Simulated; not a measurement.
## λ, α²F and ρ(T) of CmPd3 (Pm-3m)

The plan: relax CmPd3 (Pm-3m), check its phonons, and, if the lattice is stable, compute its Eliashberg function and ρ(T).

Method: DFT PBE, scalar-relativistic, plane waves, PAW.

In doubt: an open 5f shell, unless half filled, can sit in one of many states, so energies may not be the lowest and differences between runs may mislead.

## Step 1: The structure

The structure is cubic, space group Pm-3m (No. 221). Conventional cell: a = 4.147 Å, b = 4.147 Å, c = 4.147 Å, α = 90.00°, β = 90.00°, γ = 90.00°. Nearest to Cm lie 12 Pd at 2.93 Å. Nearest to Pd lie 4 Cm at 2.93 Å and 8 Pd at 2.93 Å. Farther neighbours are not listed.

## Step 2: Single point at the fixed cell

The cubic cell is held at the measured volume, so this step is a single point, with the mesh and smearing of its input.

Contents of input.yaml:

```yaml
crystal:
  lattice:
    - [4.147, 0.0, 0.0]
    - [0.0, 4.147, 0.0]
    - [0.0, 0.0, 4.147]
  atoms:
    - { symbol: Cm, position: [0.0, 0.0, 0.0], spin: 7.3 }
    - { symbol: Pd, position: [0.0, 0.5, 0.5] }
    - { symbol: Pd, position: [0.5, 0.0, 0.5] }
    - { symbol: Pd, position: [0.5, 0.5, 0.0] }
kpoints:
  mp_grid: { grid: [8, 8, 8] }
hamiltonian:
  xc: pbe
scf:
  occupations: { method: gaussian, width: 0.1 }
output:
  forces: true
  stress: true
  eigenvalues: true
  populations: true
  write_density: true
  write_potential: true
  elf: true
  volumetric_format: npy
magnetization:
  spin_polarized: true
```

Launch:

```bash
> dft run input.yaml --threads 8 --pin off --max-ram 20480MiB --backend cpu --events-out ev --progress --plain --runs-dir out
```

Numbers of over 12 decimals in the logs are rounded to 6 here.

The log of the run:

```text
Cm: projections on atomic orbitals take those of the free atom [Xe 4f14 5d10] 5f7 6s2 6p6 6d1 7s2, of charge +0.00 (hamiltonian.pseudopotentials.projection_atoms); the dataset's partial waves leave at most 1.5e-4 of an orbital's norm unspanned inside its sphere
Engine: dft, x86_64-unknown-linux-gnu
Pseudopotentials: kind: paw
Pseudopotential: Cm, paw, valence charge 18, recommended cutoff 420 eV (normal), Cm.paw
Pseudopotential: Pd, paw, valence charge 18, recommended cutoff 420 eV (normal), Pd.paw
Functional definition: PBE
  parameter kappa = 0.804
  parameter beta = 0.066725
  exchange = pbe_x(kappa = kappa, mu = beta*pi^2/3)
  correlation = pbe_c(beta = beta)
Crystal: 4 atoms, lattice volume = 71.318 Å³
Basis set: ecut = 420 eV, 1365 PW (Γ), exchange–correlation on 60×60×60 points (8 copies of the dense FFT grid, shifted against one another)
Bands: 48, of which v1, the nominal top of the filled ones, is band 36 counted from 1 (35 counted from 0)
Symmetry: 48 space group operations
Space group: Pm-3m (ITA 221), of the structure as read, at distance tolerance 4.1e-5 Å
Magnetic group: BNS 221.92 (UNI 1594), of the structure as read, at distance tolerance 4.1e-5 Å
k-points: 35 of 512
Non-local potential: Cm, projectors of the file, l = 0: 3, l = 1: 2, l = 2: 2, l = 3: 3
Non-local potential: Pd, projectors of the file, l = 0: 2, l = 1: 2, l = 2: 2, l = 3: 1
PAW form: soft (Blöchl's): semilocal exchange-correlation on the pseudo side does not see the compensation charge
PAW one-centre angular grid: Cm, 590 points (default); XC on 64 Gauss nodes
PAW one-centre angular grid: Pd, 590 points (default); XC on 64 Gauss nodes
Initial density: superposition of atomic densities (chi_scale 0.1, normalization cell, long waves kept (reshape's long-wave potential 0.00 eV rms))
Starting moments: Σ|m| = 7.3 μB on 1 of 4 sites
Initial wavefunctions: pseudopotential atomic-orbital guess
Functional: x = pbe(κ = 0.804, μ = 0.219515), c = pbe(β = 0.066725)
SCF iter   1: F=—  HF=-37132.506469 eV  |F-HF|=—  |Δ(HF+E_count)|=         —  Δρ=1.67e-1 (↑1.63e-1 ↓1.67e-1)  dr2=1.29e2  dr2_m=4.22e-2  M=7.032 μB ∫|m|=7.141 μB  β_m=0.30  ethr=3.10e-3  ⟨swp⟩=5.7  Hψ=11114  notcnv=0
Mixer restart at iter 1: flushing history
preconditioner: auto → Kerker (q_TF=auto, 2.733 Å⁻¹)  [metal: Δε(μ)=0.032 eV  Ē_g=8.509 eV  σ=0.100 eV  W_gap=0.18  n_scr=26 (ndim 8)  ℏωp=29.8 eV  f_vac=0.000  D(μ)=3.19/eV (n_scr^D=26)]
spin=Collinear: Kerker preconditioning applied to the charge; magnetization (m = ρ↑ − ρ↓) channel mixes plain (no charge-response kernel on spin).
SCF iter   2: F=—  HF=-37117.650653 eV  |F-HF|=—  |Δ(HF+E_count)|=    1.49e1  Δρ=5.09e-2 (↑4.51e-2 ↓5.09e-2)  dr2=1.25e1  dr2_m=1.38e-2  M=6.993 μB ∫|m|=6.997 μB  β_m=0.36  ethr=3.10e-3  ⟨swp⟩=3.1  Hψ=7557  notcnv=0  defer=221
SCF iter   3: F=—  HF=-37116.054926 eV  |F-HF|=—  |Δ(HF+E_count)|=    1.60e0  Δρ=1.77e-2 (↑1.69e-2 ↓1.77e-2)  dr2=9.15e-1  dr2_m=5.74e-3  M=6.998 μB ∫|m|=7.005 μB  β_m=0.67  ethr=3.10e-3  ⟨swp⟩=2.1  Hψ=5813  notcnv=0  defer=229
SCF iter   4: F=—  HF=-37115.914488 eV  |F-HF|=—  |Δ(HF+E_count)|=   1.40e-1  Δρ=5.45e-3 (↑4.87e-3 ↓5.45e-3)  dr2=5.41e-2  dr2_m=2.42e-4  M=6.987 μB ∫|m|=7.008 μB  β_m=0.62  ethr=1.27e-3  ⟨swp⟩=2.3  Hψ=6749  notcnv=0  defer=226
SCF iter   5: F=—  HF=-37115.948280 eV  |F-HF|=—  |Δ(HF+E_count)|=   3.38e-2  Δρ=4.40e-3 (↑1.85e-3 ↓4.40e-3)  dr2=2.41e-2  dr2_m=2.32e-3  M=6.988 μB ∫|m|=7.012 μB  β_m=0.81  ethr=7.51e-5  ⟨swp⟩=2.0  Hψ=5617  notcnv=0  defer=226
SCF iter   6: F=—  HF=-37115.979857 eV  |F-HF|=—  |Δ(HF+E_count)|=   3.16e-2  Δρ=2.06e-3 (↑8.31e-4 ↓2.06e-3)  dr2=6.05e-3  dr2_m=3.74e-4  M=6.981 μB ∫|m|=7.006 μB  β_m=0.91  ethr=3.34e-5  ⟨swp⟩=2.0  Hψ=5225  notcnv=0  defer=226
SCF iter   7: F=—  HF=-37115.982681 eV  |F-HF|=—  |Δ(HF+E_count)|=   2.82e-3  Δρ=4.34e-4 (↑4.34e-4 ↓3.28e-4)  dr2=3.67e-4  dr2_m=3.37e-5  M=6.977 μB ∫|m|=7.003 μB  β_m=0.92  ethr=8.41e-6  ⟨swp⟩=2.0  Hψ=5860  notcnv=0  defer=225
SCF iter   8: F=—  HF=-37115.982783 eV  |F-HF|=—  |Δ(HF+E_count)|=   1.01e-4  Δρ=2.57e-4 (↑2.57e-4 ↓1.63e-4)  dr2=7.42e-5  dr2_m=4.66e-6  M=6.977 μB ∫|m|=7.003 μB  β_m=0.96  ethr=5.10e-7  ⟨swp⟩=2.1  Hψ=4639  notcnv=0  defer=225
SCF iter   9: F=—  HF=-37115.982776 eV  |F-HF|=—  |Δ(HF+E_count)|=   6.04e-6  Δρ=6.44e-5 (↑6.44e-5 ↓5.30e-5)  dr2=1.05e-5  dr2_m=1.91e-7  M=6.977 μB ∫|m|=7.002 μB  β_m=0.98  ethr=1.03e-7  ⟨swp⟩=1.6  Hψ=3905  notcnv=0  defer=225
SCF iter  10: F=—  HF=-37115.982773 eV  |F-HF|=—  |Δ(HF+E_count)|=   3.32e-6  Δρ=9.06e-6 (↑9.06e-6 ↓8.69e-6)  dr2=2.65e-7  dr2_m=3.64e-9  M=6.977 μB ∫|m|=7.003 μB  β_m=0.99  ethr=1.45e-8  ⟨swp⟩=2.1  Hψ=4974  notcnv=0  defer=225
SCF iter  11: F=—  HF=-37115.982773 eV  |F-HF|=—  |Δ(HF+E_count)|=  3.64e-11  Δρ=4.52e-6 (↑1.96e-6 ↓4.52e-6)  dr2=4.82e-8  dr2_m=2.16e-9  M=6.977 μB ∫|m|=7.003 μB  β_m=1.00  ethr=3.68e-10  ⟨swp⟩=2.1  Hψ=4900  notcnv=0  defer=225
SCF iter  12: F=-37115.982773 eV  HF=-37115.982773 eV  |F-HF|=5.67e-9  |Δ(HF+E_count)|=   3.31e-8  Δρ=1.61e-6 (↑1.23e-6 ↓1.61e-6)  dr2=6.68e-9  dr2_m=5.26e-11  M=6.977 μB ∫|m|=7.003 μB  ethr=6.69e-11  ⟨swp⟩=11.1  Hψ=20226  notcnv=0
SCF 1 converged in 12 iterations: F = -37115.982773 eV  dr2 = 6.68e-9
  greatest PAW one-centre occupation: 0.999 electrons in one spin orbital (limit 2), on the Pd atom at site 3 (counted from 0), in its partial waves of l = 0
SCF converged after 12 iterations
Magnetization: 6.9770 μB (39.4885 up, 32.5115 down)
Absolute magnetization: 7.0027 μB (∫|ρ↑−ρ↓|, with the PAW one-centre terms)
Spin contamination: 0.0509 ħ² per cell (⟨S²⟩ above its minimum at these occupations)
Per-site moments (μB) at R_I (Å): [(6.640676, 1.209603), (0.040288, 1.209603), (0.040288, 1.209603), (0.040288, 1.209603)]
Free energy (F): -37115.982773 eV
Harris-Foulkes:  -37115.982773 eV  (|F-HF|=5.67e-9)
Internal energy: -37115.976089 eV  (E = F + TS)
E sigma→0 (E₀):  -37115.979431 eV
Entropy (-TS):   -0.006684 eV (-1.671 meV/atom)
Fermi energy:    18.478544 eV
--- Per-component energies (eV) ---
  E_band       = -365.280383
  E_kinetic    = 1906.843389
  E_local      = -7187.476275  (includes V_loc(G=0)·N_el)
  E_nonlocal   = 1432.598968
  E_hartree    = 2891.431776
  E_xc         = -684.814646
  E_vxc        = -830.727588  (∫ρ·V_xc dr)
  E_paw        = -25158.376755  (= ΣΔE_a)
  E_vpaw       = -1469.379068  (= ΣTr[D̂ρ^β])
  E_aug_tail   = 0.000648  (compensation charges beyond the density's cutoff)
  E_ewald      = -10316.183194
  E_smearing   = -0.006684  (= −TS)
  E_closure    = -0.000000  (closes the sum)
  Σ components = -37115.982773   (vs F -37115.982773, Δ=0.00e0)
--- Forces (eV/Å), atoms counted from 1 ---
  atom   1  Cm    -0.00000000     0.00000000     0.00000000
  atom   2  Pd     0.00000000     0.00000000     0.00000000
  atom   3  Pd     0.00000000    -0.00000000    -0.00000000
  atom   4  Pd     0.00000000    -0.00000000     0.00000000
  max |Σ_I F_I| component: 8.94e-29 eV/Å
--- Stress (GPa, compression-positive) ---
        1.888896       0.000000       0.000000
       -0.000000       1.888896       0.000000
        0.000000       0.000000       1.888896
  P = ⅓ Tr σ = 1.8889 GPa (18.889 kbar)
--- Band table (eV; the first three rows and the last of 70) ---
  k-point 0 ↑: bands = [... 32 lower, 16.6464, 17.5494, 17.5494, 18.0132, 18.4533, 18.4533, 18.4533, 22.2183, ... 8 higher]
  k-point 1 ↑: bands = [... 32 lower, 16.7329, 17.4833, 17.6158, 17.9421, 18.2266, 18.2266, 18.4536, 21.1391, ... 8 higher]
  k-point 2 ↑: bands = [... 32 lower, 17.0316, 17.3231, 17.6999, 17.7080, 17.7080, 17.8158, 18.4542, 19.6161, ... 8 higher]
  k-point 34 ↓: bands = [... 32 lower, 20.1922, 20.1922, 20.1922, 20.4739, 20.4739, 20.4739, 21.2332, 21.4500, ... 8 higher]
--- Löwdin populations: 4 sites ---
  site symbol       q [e]    m [muB]
     0     Cm     19.3122     6.8966
     1     Pd     17.3291     0.0343
     2     Pd     17.3291     0.0343
     3     Pd     17.3291     0.0343
  spilling = 0.009731 (of n_electrons = 72.000000)
```

Elapsed: 2.3 s, on 8 threads of Intel Xeon 6975P-C (Granite Rapids), shared host; peak memory 0.66 GiB; 13 s of CPU time.

Numbers from this step:

```
magnetization          : 6.977 μB
absolute magnetization : 7.003 μB
site moments           : 6.641, 0.04029, 0.04029, 0.04029 μB
pressure               : 1.889 GPa
volume per atom        : 17.83 Å³/atom
metallic on mesh       : yes
gap on the k-mesh      : 0 eV
```

Spin density in the ac plane at fractional y = 0.000, with atoms of Cm and Pd within 0.2 Å of it.

Ten even steps from '_' (0.00 × 1e0 e/Å³) to '@' (9.16 × 1e0 e/Å³), each cell a mean:
```
##==..__________________::++
--::____________________..::
____________________________
____________________________
____________________________
____________________________
____________________________
____________________________
____________________________
____________________________
____________________________
....______________________..
**==..__________________::==
@@**..__________________--##
```
Columns run along a (4.1 Å), rows up along c (4.1 Å). Atoms in or near the plane, at fractional coordinates: Cm at (0.00, 0.00), Pd at (0.50, 0.50).

ELF in the ac plane at fractional y = 0.000, with atoms of Cm and Pd within 0.2 Å of it. It is the smooth field of the valence electrons, not physical close to the nuclei.

Values, 14 rows by 14 columns, each cell a mean:
```
0.27 0.39 0.57 0.51 0.19 0.11 0.17 0.19 0.14 0.11 0.30 0.55 0.51 0.34
0.48 0.54 0.57 0.41 0.15 0.14 0.20 0.21 0.18 0.13 0.22 0.47 0.58 0.51
0.56 0.54 0.39 0.21 0.16 0.20 0.23 0.24 0.23 0.19 0.15 0.25 0.47 0.55
0.33 0.29 0.18 0.15 0.21 0.27 0.33 0.35 0.31 0.26 0.18 0.15 0.22 0.30
0.11 0.12 0.15 0.20 0.31 0.44 0.52 0.52 0.50 0.41 0.26 0.19 0.13 0.11
0.13 0.15 0.20 0.24 0.39 0.52 0.48 0.44 0.52 0.50 0.31 0.23 0.18 0.14
0.18 0.20 0.22 0.25 0.43 0.52 0.35 0.26 0.44 0.52 0.35 0.24 0.21 0.19
0.15 0.17 0.21 0.24 0.42 0.53 0.42 0.35 0.48 0.52 0.33 0.23 0.20 0.17
0.11 0.12 0.16 0.22 0.34 0.47 0.53 0.52 0.52 0.44 0.27 0.20 0.14 0.11
0.20 0.18 0.14 0.17 0.25 0.34 0.42 0.43 0.39 0.31 0.21 0.16 0.15 0.19
0.53 0.49 0.33 0.18 0.17 0.22 0.24 0.25 0.24 0.20 0.15 0.21 0.41 0.51
0.55 0.58 0.53 0.33 0.14 0.16 0.21 0.22 0.20 0.15 0.18 0.39 0.57 0.57
0.32 0.43 0.58 0.49 0.18 0.12 0.17 0.20 0.15 0.12 0.29 0.54 0.54 0.39
0.17 0.32 0.55 0.53 0.20 0.11 0.15 0.18 0.13 0.11 0.33 0.56 0.48 0.27
```
Columns run along a (4.1 Å), rows up along c (4.1 Å). Atoms in or near the plane, at fractional coordinates: Cm at (0.00, 0.00), Pd at (0.50, 0.50).

Electrostatic potential energy in the ac plane at fractional y = 0.000, with atoms of Cm and Pd within 0.2 Å of it. With pseudopotentials it is smooth inside the atoms' cores, unlike the true potential.

Values in eV, 14 rows by 14 columns, each cell a mean:
```
-53 -47 -25  -7  13  18  21  21  20  17   7 -12 -34 -49
-39 -31 -16   1  15  19  21  21  20  18  11  -4 -23 -34
-15 -11   2  12  17  18  18  18  18  18  15  10  -4 -12
  5   8  13  16  16  14   8   6  11  15  17  15  11   7
 17  17  18  17  11  -3 -18 -22 -13   1  15  18  18  17
 20  20  20  17   2 -18 -39 -45 -31 -13  11  18  20  20
 21  21  20  16  -4 -27 -52 -54 -45 -22   6  18  21  21
 21  21  20  17  -1 -23 -47 -52 -39 -18   8  18  21  21
 18  18  19  17   9  -7 -23 -27 -18  -3  14  18  19  18
 12  14  16  17  15   9  -1  -4   2  11  16  17  15  13
-10  -6   6  13  17  17  17  16  17  17  16  12   1  -7
-28 -23 -10   6  16  19  20  20  20  18  13   2 -16 -25
-53 -43 -23  -6  14  18  21  21  20  17   8 -11 -31 -47
-54 -53 -28 -10  12  18  21  21  20  17   5 -15 -39 -53
```
Columns run along a (4.1 Å; values clipped at the 3rd and 97th percentile), rows up along c (4.1 Å). Atoms in or near the plane, at fractional coordinates: Cm at (0.00, 0.00), Pd at (0.50, 0.50).

The cell carries a net spin moment of 6.98 μB and an absolute one of 7.00 μB.

## Step 3: Ground state at the measured cell

The cubic cell is held at the measured volume, so this step is a single point, with the mesh and smearing of its input.

input.yaml, the sections that differ from step 2:

```yaml
kpoints:
  mp_grid: { grid: [6, 6, 6] }
scf:
  occupations: { method: gaussian, width: 0.15 }
output:
  forces: true
  stress: true
  eigenvalues: true
  populations: true
# crystal, hamiltonian, magnetization: as in step 2
```

The log of the run:

```text
[the first part of the log is left out]
  E_hartree    = 2891.292017
  E_xc         = -684.822063
  E_vxc        = -830.736253  (∫ρ·V_xc dr)
  E_paw        = -25158.273697  (= ΣΔE_a)
  E_vpaw       = -1469.193200  (= ΣTr[D̂ρ^β])
  E_aug_tail   = 0.000648  (compensation charges beyond the density's cutoff)
  E_ewald      = -10316.183194
  E_smearing   = -0.031979  (= −TS)
  E_closure    = 0.000000  (closes the sum)
  Σ components = -37115.938720   (vs F -37115.938720, Δ=0.00e0)
[...]
--- Stress (GPa, compression-positive) ---
        2.012315       0.000000       0.000000
        0.000000       2.012315       0.000000
        0.000000       0.000000       2.012315
  P = ⅓ Tr σ = 2.0123 GPa (20.123 kbar)
--- Band table (eV; the first three rows and the last of 40) ---
[...]
--- Löwdin populations: 4 sites ---
  site symbol       q [e]    m [muB]
     0     Cm     19.3144     6.9310
     1     Pd     17.3316     0.0308
     2     Pd     17.3316     0.0308
     3     Pd     17.3316     0.0308
  spilling = 0.009595 (of n_electrons = 72.000000)
```

It took 1.7 s on 8 threads; peak memory 0.58 GiB.

This step gave:

```yaml
magnetization: 6.993 μB
absolute_magnetization: 7.011 μB
site_moments: 6.644, 0.03715, 0.03715, 0.03715 μB
pressure: 2.012 GPa
```

The cell carries a net spin moment of 6.99 μB and an absolute one of 7.01 μB.

(Part 1 of 4 ends here.)

[Logs are printed without paths, hosts, clocks, repeated set-up lines and the standing remarks that a program may print on its own settings, such as how far it seeks lower states.]

[Hosts, paths, dates, database ids (printed as entryN), source tags and the programs' standing remarks are cut or masked in the printed files.]
